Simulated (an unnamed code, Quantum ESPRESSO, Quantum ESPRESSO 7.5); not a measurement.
## Conductance against width: LiF(001) barriers between Al(100) leads

How fast does transmission decay with width? The series: LiF(001) barriers between Al(100) leads.

Calculated with Quantum ESPRESSO 7.5; plane-wave DFT, PBE, GBRV ultrasoft pseudopotentials (cross-check by the unnamed code with PAW datasets).

This is a report of a sequence of runs, with most program output left out.

### Step 1. Starting point

The cell holds 15 atoms: 13 Al, 1 F and 1 Li. Its edges and angles: a = 2.857 Å, b = 2.857 Å, c = 28.840 Å, α = 90.0°, β = 90.0°, γ = 90.0°. It derives from LiF. Regions: left lead, 6 atoms (6 Al); channel, 3 atoms (1 F, 1 Li and 1 Al); right lead, 6 atoms (6 Al). The structure is stacked along c, and the current runs across the ab planes.

This run has no spin polarisation although its electron count is odd. A spin-polarised state was not tried and may lie lower.

### Step 2. Self-consistent run, 1 layer

One periodic cell holds a stretch of lead, the junction and more lead; the atoms stay as built.

Input file j0.scf.in:

```
&control
  prefix = 'j0.scf'
  outdir = './out'
  pseudo_dir = './pseudo'
  calculation = 'scf'
  tprnfor = .true.
/
&system
  ibrav = 0
  nat = 15
  ntyp = 3
  ecutwfc = 40
  ecutrho = 200
  occupations = 'smearing'
  smearing = 'mv'
  degauss = 0.01
/
&electrons
  conv_thr = 1e-07
  mixing_beta = 0.25
  electron_maxstep = 120
  mixing_mode = 'local-TF'
/
ATOMIC_SPECIES
  Al  26.9815  al_pbe_v1.uspp.F.UPF
  F   18.9984  f_pbe_v1.4.uspp.F.UPF
  Li  6.9400  li_pbe_v1.4.uspp.F.UPF
CELL_PARAMETERS angstrom
  2.85671139599365 0.00000000000000 0.00000000000000
  0.00000000000000 2.85671139599365 0.00000000000000
  0.00000000000000 0.00000000000000 28.84000000000000
ATOMIC_POSITIONS crystal
  Al  0.000000000000 0.000000000000 0.000000000000
  Al  0.500000000000 0.500000000000 0.070041608877
  Al  0.000000000000 0.000000000000 0.140083217753
  Al  0.500000000000 0.500000000000 0.210124826630
  Al  0.000000000000 0.000000000000 0.280166435506
  Al  0.500000000000 0.500000000000 0.350208044383
  F   0.500000000000 0.500000000000 0.429958391123
  Li  0.000000000000 0.000000000000 0.429958391123
  Al  0.500000000000 0.500000000000 0.509708737864
  Al  0.000000000000 0.000000000000 0.579750346741
  Al  0.500000000000 0.500000000000 0.649791955617
  Al  0.000000000000 0.000000000000 0.719833564494
  Al  0.500000000000 0.500000000000 0.789875173370
  Al  0.000000000000 0.000000000000 0.859916782247
  Al  0.500000000000 0.500000000000 0.929958391123
K_POINTS automatic
  8 8 1 0 0 0
```

On the command line:

```bash
$ OMP_NUM_THREADS=1 mpirun -n 2 pw.x -nk 2 -in j0.scf.in > j0.scf.out
```

Numbers from this step:

```
free energy  : -2046.9360 eV
Fermi energy : 7.606 eV
```

The run needed 24 iterations to bring the estimated error under 1e-07 Ry; the largest force on any atom, held or free, is 0.56 eV/Å.

### Step 3. The open system, 1 layer

prefixt takes both regions from one run: the lead from 0 to bdl, the scattering region from bdl to bds (units of alat). ikind = 1 puts the same lead on both sides. The program's T_tot counts both spins in a run without spin; the tables below give T per spin.

Input file j0.cond.in:

```
&inputcond
  outdir = './out'
  prefixt = 'j0.scf'
  tran_file = 'j0.cond.dat'
  bdl = 2.8284271247
  bds = 10.0955245393
  ikind = 1
  ewind = 4.0
  epsproj = 1e-05
  nz1 = 7
  energy0 = 0.4
  denergy = -0.4
/
15
  0.00000000 0.00000000 0.01562500
  0.00000000 0.12500000 0.06250000
  0.00000000 0.25000000 0.06250000
  0.00000000 0.37500000 0.06250000
  0.00000000 0.50000000 0.03125000
  0.12500000 0.12500000 0.06250000
  0.12500000 0.25000000 0.12500000
  0.12500000 0.37500000 0.12500000
  0.12500000 0.50000000 0.06250000
  0.25000000 0.25000000 0.06250000
  0.25000000 0.37500000 0.12500000
  0.25000000 0.50000000 0.06250000
  0.37500000 0.37500000 0.06250000
  0.37500000 0.50000000 0.06250000
  0.50000000 0.50000000 0.01562500
3
```

On the command line:

```bash
$ OMP_NUM_THREADS=1 mpirun -n 2 pwcond.x -in j0.cond.in > j0.cond.out
```

Read from the output:

| Item | Value |
| --- | --- |
| lead channels at the Fermi level, one spin | 1.703 |
| transmission at the Fermi level, one spin | 0.1584 |
| conductance | 0.1584 G₀ |

Per spin; mean over the k mesh across the current. Open channels, zone mean against energy, zero at the Fermi level:

| energy (eV) | open channels, zone mean |
| --- | --- |
| -0.400 | 1.52 |
| 0.000 | 1.70 |
| 0.400 | 1.86 |

Per spin; mean over the k mesh across the current. The transmission, zone mean by energy, zero at the Fermi level:

| energy (eV) | transmission, zone mean |
| --- | --- |
| -0.400 | 0.0827 |
| 0.000 | 0.158 |
| 0.400 | 0.0968 |

At 0.000 eV; k in fractions of b1, b2. Transmission by k point:

| k1 | k2 | weight | t | channels |
| --- | --- | --- | --- | --- |
| 0 | 0 | 0.01562 | 0.1413 | 1 |
| 0 | 0.125 | 0.0625 | 0.1113 | 1 |
| 0 | 0.25 | 0.0625 | 0.08447 | 2 |
| 0 | 0.375 | 0.0625 | 0.2147 | 1 |
| 0 | 0.5 | 0.03125 | 0.3412 | 2 |
| 0.125 | 0.125 | 0.0625 | 0.08353 | 1 |
| 0.125 | 0.25 | 0.125 | 0.03341 | 2 |
| 0.125 | 0.375 | 0.125 | 0.5089 | 1 |
| 0.125 | 0.5 | 0.0625 | 0.2704 | 2 |
| 0.25 | 0.25 | 0.0625 | 0.002868 | 1 |
| 0.25 | 0.375 | 0.125 | 0.1022 | 2 |
| 0.25 | 0.5 | 0.0625 | 0.1307 | 2 |
| 0.375 | 0.375 | 0.0625 | 0.09635 | 3 |
| 0.375 | 0.5 | 0.0625 | 0.03172 | 2 |
| 0.5 | 0.5 | 0.01562 | 0.05207 | 4 |

### Step 4. The same in the unnamed code, 1 layer

As a check, the same structure is run in the unnamed code.

Level of this step: plane-wave DFT, PBE, unnamed-code PAW (unnamed code).

Input file input.yaml:

```yaml
crystal:
  lattice:
    - [2.856711396, 0.0, 0.0]
    - [0.0, 2.856711396, 0.0]
    - [0.0, 0.0, 28.84]
  atoms:
    - { symbol: Al, position: [0.0, 0.0, 0.0] }
    - { symbol: Al, position: [0.5, 0.5, 0.0700416089] }
    - { symbol: Al, position: [0.0, 0.0, 0.1400832178] }
    - { symbol: Al, position: [0.5, 0.5, 0.2101248266] }
    - { symbol: Al, position: [0.0, 0.0, 0.2801664355] }
    - { symbol: Al, position: [0.5, 0.5, 0.3502080444] }
    - { symbol: F, position: [0.5, 0.5, 0.4299583911] }
    - { symbol: Li, position: [0.0, 0.0, 0.4299583911] }
    - { symbol: Al, position: [0.5, 0.5, 0.5097087379] }
    - { symbol: Al, position: [0.0, 0.0, 0.5797503467] }
    - { symbol: Al, position: [0.5, 0.5, 0.6497919556] }
    - { symbol: Al, position: [0.0, 0.0, 0.7198335645] }
    - { symbol: Al, position: [0.5, 0.5, 0.7898751734] }
    - { symbol: Al, position: [0.0, 0.0, 0.8599167822] }
    - { symbol: Al, position: [0.5, 0.5, 0.9299583911] }
kpoints:
  mp_grid: { grid: [8, 8, 1] }
hamiltonian:
  xc: pbe
scf:
  occupations: { method: fermi_dirac, width: 0.1 }
  convergence: { dr2_threshold: 1.0e-08 }
output:
  transmission: { leads: [[0, 2]], e_range: [-0.4, 0.4], de: 0.4, kmesh: [8, 8] }
  write_potential: true
  write_density: true
  volumetric_format: npy
```

On the command line:

```bash
$ dft run input.yaml --threads 2 --pin off --max-ram 4096MiB --backend cpu --events-out ev --progress --plain --runs-dir out
```

It took 10 s on 2 threads; peak memory 0.49 GiB; 19 s of CPU time.

Numbers from this step:

| Property | Result |
| --- | --- |
| free energy | -8002.1862 eV |
| energy at zero smearing | -8002.1017 eV |
| smearing term TS | 0.1691 eV |
| Fermi energy | 7.665 eV |
| symmetry operations | 16 |
| transmission at the Fermi level, one spin | 0.1296 |
| step of the lead's Hamiltonian over a period | 24 meV |

Per spin; mean over the k mesh across the current. Table of transmission, zone mean by energy, zero at the Fermi level:

| energy (eV) | transmission, zone mean |
| --- | --- |
| -0.400 | 0.0825 |
| 0.000 | 0.130 |
| 0.400 | 0.0950 |

Per spin; mean over the k mesh across the current. Open channels, zone mean against energy, zero at the Fermi level:

| energy (eV) | open channels, zone mean |
| --- | --- |
| -0.400 | 1.64 |
| 0.000 | 1.70 |
| 0.400 | 1.86 |

The unnamed code finds T = 0.130 against pwcond's 0.158.

### Step 5. Self-consistent run, 3 layers

Level of this step: plane-wave DFT, PBE, GBRV ultrasoft pseudopotentials (Quantum ESPRESSO 7.5).

System of this step: 3 layers of LiF(001) between Al(100) leads. The cell holds 19 atoms: 13 Al, 3 F and 3 Li. Its edges and angles: a = 2.857 Å, b = 2.857 Å, c = 32.840 Å, α = 90.0°, β = 90.0°, γ = 90.0°. It derives from LiF. Regions: left lead, 6 atoms (6 Al); channel, 7 atoms (3 F, 3 Li and 1 Al); right lead, 6 atoms (6 Al). The structure is stacked along c, and the current runs across the ab planes.

Input file j1.scf.in:

```
&control
  prefix = 'j1.scf'
  outdir = './out'
  pseudo_dir = './pseudo'
  calculation = 'scf'
  tprnfor = .true.
/
&system
  ibrav = 0
  nat = 19
  ntyp = 3
  ecutwfc = 40
  ecutrho = 200
  occupations = 'smearing'
  smearing = 'mv'
  degauss = 0.01
/
&electrons
  conv_thr = 1e-07
  mixing_beta = 0.25
  electron_maxstep = 120
  mixing_mode = 'local-TF'
/
ATOMIC_SPECIES
  Al  26.9815  al_pbe_v1.uspp.F.UPF
  F   18.9984  f_pbe_v1.4.uspp.F.UPF
  Li  6.9400  li_pbe_v1.4.uspp.F.UPF
CELL_PARAMETERS angstrom
  2.85671139599365 0.00000000000000 0.00000000000000
  0.00000000000000 2.85671139599365 0.00000000000000
  0.00000000000000 0.00000000000000 32.84000000000000
ATOMIC_POSITIONS crystal
  Al  0.000000000000 0.000000000000 0.000000000000
  Al  0.500000000000 0.500000000000 0.061510353228
  Al  0.000000000000 0.000000000000 0.123020706456
  Al  0.500000000000 0.500000000000 0.184531059683
  Al  0.000000000000 0.000000000000 0.246041412911
  Al  0.500000000000 0.500000000000 0.307551766139
  F   0.500000000000 0.500000000000 0.377588306943
  Li  0.000000000000 0.000000000000 0.377588306943
  F   0.000000000000 0.000000000000 0.438489646772
  Li  0.500000000000 0.500000000000 0.438489646772
  F   0.500000000000 0.500000000000 0.499390986602
  Li  0.000000000000 0.000000000000 0.499390986602
  Al  0.500000000000 0.500000000000 0.569427527406
  Al  0.000000000000 0.000000000000 0.630937880633
  Al  0.500000000000 0.500000000000 0.692448233861
  Al  0.000000000000 0.000000000000 0.753958587089
  Al  0.500000000000 0.500000000000 0.815468940317
  Al  0.000000000000 0.000000000000 0.876979293544
  Al  0.500000000000 0.500000000000 0.938489646772
K_POINTS automatic
  8 8 1 0 0 0
```

On the command line:

```bash
$ OMP_NUM_THREADS=1 mpirun -n 2 pw.x -nk 2 -in j1.scf.in > j1.scf.out
```

Numbers from this step:

```
free energy  : -3771.0984 eV
Fermi energy : 7.524 eV
```

### Step 6. The open system, 3 layers

j1.cond.in, as its differences from j0.cond.in of step 3:

```diff
@@ -2,6 +2,6 @@
   outdir = './out'
-  prefixt = 'j0.scf'
-  tran_file = 'j0.cond.dat'
+  prefixt = 'j1.scf'
+  tran_file = 'j1.cond.dat'
   bdl = 2.8284271247
-  bds = 10.0955245393
+  bds = 11.4957359872
   ikind = 1
```

On the command line:

```bash
$ OMP_NUM_THREADS=1 mpirun -n 2 pwcond.x -in j1.cond.in > j1.cond.out
```

This step gave:

- transmission at the Fermi level, one spin: 1.23e-4
- conductance: 1.23e-4 G₀

Per spin; mean over the k mesh across the current. The transmission, zone mean by energy, zero at the Fermi level:

| energy (eV) | transmission, zone mean |
| --- | --- |
| -0.400 | 1.3e-4 |
| 0.000 | 1.2e-4 |
| 0.400 | 1.5e-4 |

T goes from 0.158 to 1.2e-4, a factor of 1283.

### Step 7. Cross-check with the unnamed code, 3 layers

Level of this step: plane-wave DFT, PBE, unnamed-code PAW (unnamed code).

Input file input.yaml:

```yaml
crystal:
  lattice:
    - [2.856711396, 0.0, 0.0]
    - [0.0, 2.856711396, 0.0]
    - [0.0, 0.0, 32.84]
  atoms:
    - { symbol: Al, position: [0.0, 0.0, 0.0] }
    - { symbol: Al, position: [0.5, 0.5, 0.0615103532] }
    - { symbol: Al, position: [0.0, 0.0, 0.1230207065] }
    - { symbol: Al, position: [0.5, 0.5, 0.1845310597] }
    - { symbol: Al, position: [0.0, 0.0, 0.2460414129] }
    - { symbol: Al, position: [0.5, 0.5, 0.3075517661] }
    - { symbol: F, position: [0.5, 0.5, 0.3775883069] }
    - { symbol: Li, position: [0.0, 0.0, 0.3775883069] }
    - { symbol: F, position: [0.0, 0.0, 0.4384896468] }
    - { symbol: Li, position: [0.5, 0.5, 0.4384896468] }
    - { symbol: F, position: [0.5, 0.5, 0.4993909866] }
    - { symbol: Li, position: [0.0, 0.0, 0.4993909866] }
    - { symbol: Al, position: [0.5, 0.5, 0.5694275274] }
    - { symbol: Al, position: [0.0, 0.0, 0.6309378806] }
    - { symbol: Al, position: [0.5, 0.5, 0.6924482339] }
    - { symbol: Al, position: [0.0, 0.0, 0.7539585871] }
    - { symbol: Al, position: [0.5, 0.5, 0.8154689403] }
    - { symbol: Al, position: [0.0, 0.0, 0.8769792935] }
    - { symbol: Al, position: [0.5, 0.5, 0.9384896468] }
kpoints:
  mp_grid: { grid: [8, 8, 1] }
hamiltonian:
  xc: pbe
scf:
  occupations: { method: fermi_dirac, width: 0.1 }
  convergence: { dr2_threshold: 1.0e-08 }
output:
  transmission: { leads: [[0, 2]], e_range: [-0.4, 0.4], de: 0.4, kmesh: [8, 8] }
  write_potential: true
  write_density: true
  volumetric_format: npy
  elf: true
```

On the command line:

```bash
$ dft run input.yaml --threads 2 --pin off --max-ram 4096MiB --backend cpu --events-out ev --progress --plain --runs-dir out
```

Elapsed: 14 s, on 2 threads; peak memory 0.57 GiB.

Read from the output:

| Quantity | Value |
| --- | --- |
| free energy | -10034.4436 eV |
| energy at zero smearing | -10034.3564 eV |
| smearing term TS | 0.1744 eV |
| Fermi energy | 7.603 eV |
| transmission at the Fermi level, one spin | 1.30e-4 |
| step of the lead's Hamiltonian over a period | 24.2 meV |

Per spin; mean over the k mesh across the current. Table of transmission, zone mean by energy, zero at the Fermi level:

| energy (eV) | transmission, zone mean |
| --- | --- |
| -0.400 | 1.3e-4 |
| 0.000 | 1.3e-4 |
| 0.400 | 1.5e-4 |

The unnamed code finds T = 1.3e-4 against pwcond's 1.2e-4.

(Continued in part 2 of 2.)

[Logs are printed without paths, hosts, clocks, repeated set-up lines and the standing remarks that a program may print on its own settings, such as how far it seeks lower states.]

[Hosts, paths, dates, database ids (printed as entryN), source tags and the programs' standing remarks are cut or masked in the printed files.]

[Maps of the electrostatic potential energy from the unnamed code leave out the sawtooth potential of an applied field or a dipole correction, so their vacuum need not be flat; planar profiles and work functions include it.]
